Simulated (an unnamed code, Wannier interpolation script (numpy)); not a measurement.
**1T PdTe2 monolayer: intrinsic spin Hall effect**

Wanted: a Wannier model of 1T PdTe2 monolayer with spin–orbit coupling and its spin Hall conductivity.

Program: the unnamed code. Level of theory: PBE, plane waves, spinors with spin–orbit coupling; Wannier interpolation. Results are calculated unless marked as measured.

Report form: the programs' logs are mostly left out.

### 1. The starting structure

The cell holds 3 atoms: 1 Pd and 2 Te. Cell: a = 3.800 Å, b = 3.800 Å, c = 16.200 Å, α = 90.0°, β = 90.0°, γ = 120.0°. own sheet built from covalent radii, 13 A of vacuum; start for a relaxation. Vacuum lies along c.

 

### 2. Coarse relaxation

The built sheet is only a guess, so atoms and in-plane cell are relaxed first, cheaply: no spin–orbit coupling and a coarse mesh. The height of the cell is held.

input.yaml reads:

```yaml
crystal:
  lattice:
    - [3.80044, 0.0, 0.0]
    - [-1.90022, 3.291278, 0.0]
    - [0.0, 0.0, 16.2]
  atoms:
    - { symbol: Pd, position: [0.0, 0.0, 0.5] }
    - { symbol: Te, position: [0.33333333, 0.66666667, 0.59866131] }
    - { symbol: Te, position: [0.66666667, 0.33333333, 0.40133869] }
kpoints:
  mp_grid: { grid: [5, 5, 1] }
scf:
  occupations: { method: fermi_dirac, width: 0.05 }
  max_iter: 100
hamiltonian:
  xc: pbe
relax:
  adjacent_minimum: "off"
  f_tol: 0.05
  max_steps: 40
  cell: { fix: [c, alpha, beta] }
```

Started as:

```bash
$ dft run input.yaml --threads 4 --pin off --max-ram 10240MiB --backend cpu --events-out ev --progress --plain --runs-dir out
```

Wall time 3.8 s (4 threads of Arm Neoverse V2, shared host); peak memory 0.5 GiB.

Relaxation path:

| step | energy less that of the first step (eV) | largest force component (eV/Å) | pressure (GPa) | volume (Å³) |
| --- | --- | --- | --- | --- |
| 1 | 0.0000 | 0.2936 | 0.09 | 202.63 |
| 2 | -0.1164 | 0.1711 | 0.98 | 214.95 |
| 3 | -0.1138 | 0.4965 | 0.44 | 235.71 |
| 4 | -0.1587 | 0.0464 | 0.10 | 224.91 |
| 5 | -0.1608 | 0.0243 | -0.03 | 229.15 |
| 6 | -0.1613 | 0.0006 | 0.00 | 228.07 |
| 7* | -0.1635 | 0.0004 | 0.00 | 228.07 |

Relaxation steps marked * repeat the geometry before them on a plane-wave basis chosen anew for their cell, so energy and pressure can jump there. Relaxation step 3 was tried and not accepted.

The run keeps the 12 symmetry operations that it works with, so distortions that break them were not tested.

```csv
cell as run,before,after,change
a (Å),3.800,4.032,+6.1 %
b (Å),3.800,4.032,+6.1 %
```

The atoms that moved most (Å, along periodic axes as changes of fractional coordinates times the final cell, across vacuum about the mean position):

```
atom     dx     dy      dz  length
 Te2  0.000  0.000  -0.216   0.216
 Te3  0.000  0.000   0.216   0.216
```

The relaxed structure:

```xyz
3
Lattice="4.0319 0.0000 0.0000 -2.0160 3.4918 0.0000 0.0000 0.0000 16.2000" Properties=species:S:1:pos:R:3
Pd    0.0000    0.0000    8.1000
Te    0.0000    2.3278    9.4823
Te    2.0160    1.1639    6.7177
```

### 3. Relaxation

A finer mesh and a tighter force limit carry the relaxation on; a new start also renews the basis for the changed cell.

input.yaml reads:

```yaml
crystal:
  lattice:
    - [4.0319285563, 0.0, 0.0]
    - [-2.0159642781, 3.491752556, 0.0]
    - [0.0, 0.0, 16.2]
  atoms:
    - { symbol: Pd, position: [0.0, 0.0, 0.5] }
    - { symbol: Te, position: [0.3333333333, 0.6666666667, 0.5853299054] }
    - { symbol: Te, position: [0.6666666667, 0.3333333333, 0.4146700946] }
kpoints:
  mp_grid: { grid: [7, 7, 1] }
scf:
  occupations: { method: fermi_dirac, width: 0.05 }
  max_iter: 100
hamiltonian:
  xc: pbe
relax:
  adjacent_minimum: "off"
  f_tol: 0.01
  max_steps: 60
  cell: { fix: [c, alpha, beta] }
```

The job ended after 2.7 s (4 threads; peak memory 0.51 GiB).

Little changed from the start: no atom moved by 0.005 Å and no cell edge by 0.1 %.

### 4. The state with spin–orbit coupling

A spin Hall current needs spin–orbit coupling here, so the states are spinors from the start. The run fixes the density and the energy scale for the windows of the Wannier step. A path through the zone is solved too, as a test for the model.

input.yaml reads:

```yaml
crystal:
  lattice:
    - [4.0299829875, 0.0, 0.0]
    - [-2.0149914937, 3.490067644, 0.0]
    - [0.0, 0.0, 16.2]
  atoms:
    - { symbol: Pd, position: [0.0, 0.0, 0.5] }
    - { symbol: Te, position: [0.3333333333, 0.6666666667, 0.5850391922] }
    - { symbol: Te, position: [0.6666666667, 0.3333333333, 0.4149608078] }
kpoints:
  mp_grid: { grid: [6, 6, 1] }
  band_path:
    path:
      - [0.0, 0.0, 0.0]
      - [0.5, 0.0, 0.0]
      - [0.3333333333, 0.3333333333, 0.0]
      - [0.0, 0.0, 0.0]
    npoints: 15
scf:
  occupations: { method: fermi_dirac, width: 0.05 }
  n_extra_bands: 8
  max_iter: 120
hamiltonian:
  xc: pbe
magnetization:
  noncollinear: true
  spin_orbit: true
output:
  write_bands: true
  eigenvalues: true
checkpoint:
  write: ck
```

Elapsed: 21 s, on 4 threads; peak memory 1.2 GiB; 82 s of CPU time.

Read from the output:

```
Fermi energy : 1.284 eV
```

The run, held to time reversal, converged; its Fermi energy lies at 1.28 eV on this program's zero.

### 5. Topological invariants

The run restarts from the converged density, follows the filled states over planes of the zone, and reads parities where the symmetry of the state allows it.

input.yaml, the sections that differ from step 4:

```yaml
kpoints:
  mp_grid: { grid: [6, 6, 1] }
checkpoint:
  read: ck
output:
  topological_invariants: true
# crystal, scf, hamiltonian, magnetization: as in step 4
```

Run time: 22 s. Hardware: 4 threads; peak memory 1.1 GiB.

Planes of the zone:

```
normal   place  result
    b3  centre   ν = 0
```

Odd-parity filled bands at the time-reversal-invariant points:

```csv
k,odd bands
"(0.0, 0.0, 0.0)",24
"(0.0, 0.5, 0.0)",24
"(0.5, 0.0, 0.0)",24
"(0.5, 0.5, 0.0)",24
```

The Z₂ index is 0: no edge states are protected by time reversal. But these bands overlap the next ones in energy by 0.05 eV, so the system conducts: the index belongs to the lowest 50 bands, and no quantised response follows.

### 6. Wannier functions

Hall sums need up to millions of k-points, far too many to solve directly. Wannier functions carry the Hamiltonian from a coarse mesh to any point. States in the frozen window are kept exactly on the mesh, and the wide outer window gives the s and p orbitals states to project on.

Trial orbitals: Pd 5s, Pd 4d, Te 5s and Te 5p (28 spinor functions). The windows are counted from the Fermi energy of the run before: outer to 10.0 eV above it, frozen to 2.9 eV.

Changes to input.yaml since step 5:

```diff
@@ -23,2 +23,10 @@
 output:
-  topological_invariants: true
+  wannier:
+    kmesh: [4, 4, 1]
+    projections:
+      - { species: Pd, l: s, shell: 5 }
+      - { species: Pd, l: d, shell: 4 }
+      - { species: Te, l: s, shell: 5 }
+      - { species: Te, l: p, shell: 5 }
+    seedname: w
+    disentanglement: { window: [-11.75, 11.28], frozen_window: [-11.75, 4.22] }
```

It took 32 s on 4 threads; peak memory 1.3 GiB.

The run warns that some states missed the solver's threshold; the test on the path below shows whether that reached the model.

The run wrote the overlaps, projections and energies for the next step.

### 7. Sums over the zone

Now the model is summed over the zone. Several meshes show the convergence; the finer ones use the symmetry of the state to skip equivalent points.

A script picks the subspace from the projections, lowers the spread by a short descent, and takes spin and orbital operators from the orthonormalised projections. Pairs of states closer than 0.02 eV are damped in the spin and orbital sums (the key broadening serves the optics alone). Meshes are rounded to multiples of the Wannier mesh, and the results are averaged over the point group, which imposes its zeros and equalities. The tops of the windows are set anew from the energies on the Wannier mesh. The cell holds 16.2 Å along the normal, vacuum included. Logs give S/cm of that cell; tables and results give the sheet's conductance, and components with a current or field along the normal have no meaning.

berry.in reads:

```
seed = w
model = projections
fermi_energy = 1.28370
temperature = 300
threads = 4
electrons = 22
meshes = 48 48 1  100 100 1  152 152 1
reduce_mesh = true
outer_window = -11.75 10.66
frozen_window = -11.75 4.28
subspace_iterations = 15
spread_steps = 150
start = atomic
broadening = 0.2
bands_file = bands.tsv
path = 0 0 0  0.5 -0 -0  0.33333333 0.33333333 0  0 0 0
check_window = 1.5
```

Started as:

```bash
$ python berry.py berry.in
```

Elapsed: 4.1 s, on 4 threads; peak memory 0.12 GiB.

The model misses the run's bands near the Fermi energy by more than 50 meV r.m.s. or 400 meV, so its sums are not taken as properties.

Read from the output:

- least singular value of the projections: 0.3246
- miss along the path near the Fermi energy, r.m.s.: 0.05130 eV
- miss along the path near the Fermi energy, largest: 0.1494 eV

### 8. Results

| Item | Value |
| --- | --- |
| Hall conductivities | none obtained |

What this shows: No Hall value is taken from this chain: the model missed its limits, as told above.

[Logs and program files are shortened in this print: banners, set-up blocks, solver, clock and traceback lines can be left out without a mark of their own.]

[Logs are printed without paths, hosts, clocks, repeated set-up lines and the standing remarks that a program may print on its own settings, such as how far it seeks lower states.]

[Hosts, paths, dates, database ids (printed as entryN), source tags and the programs' standing remarks are cut or masked in the printed files.]

[Where a cell is said to come from a database of computed structures, the database is the Materials Project.]

[Lattice constants of own cells that a recipe calls measured were typed without a cited source.]
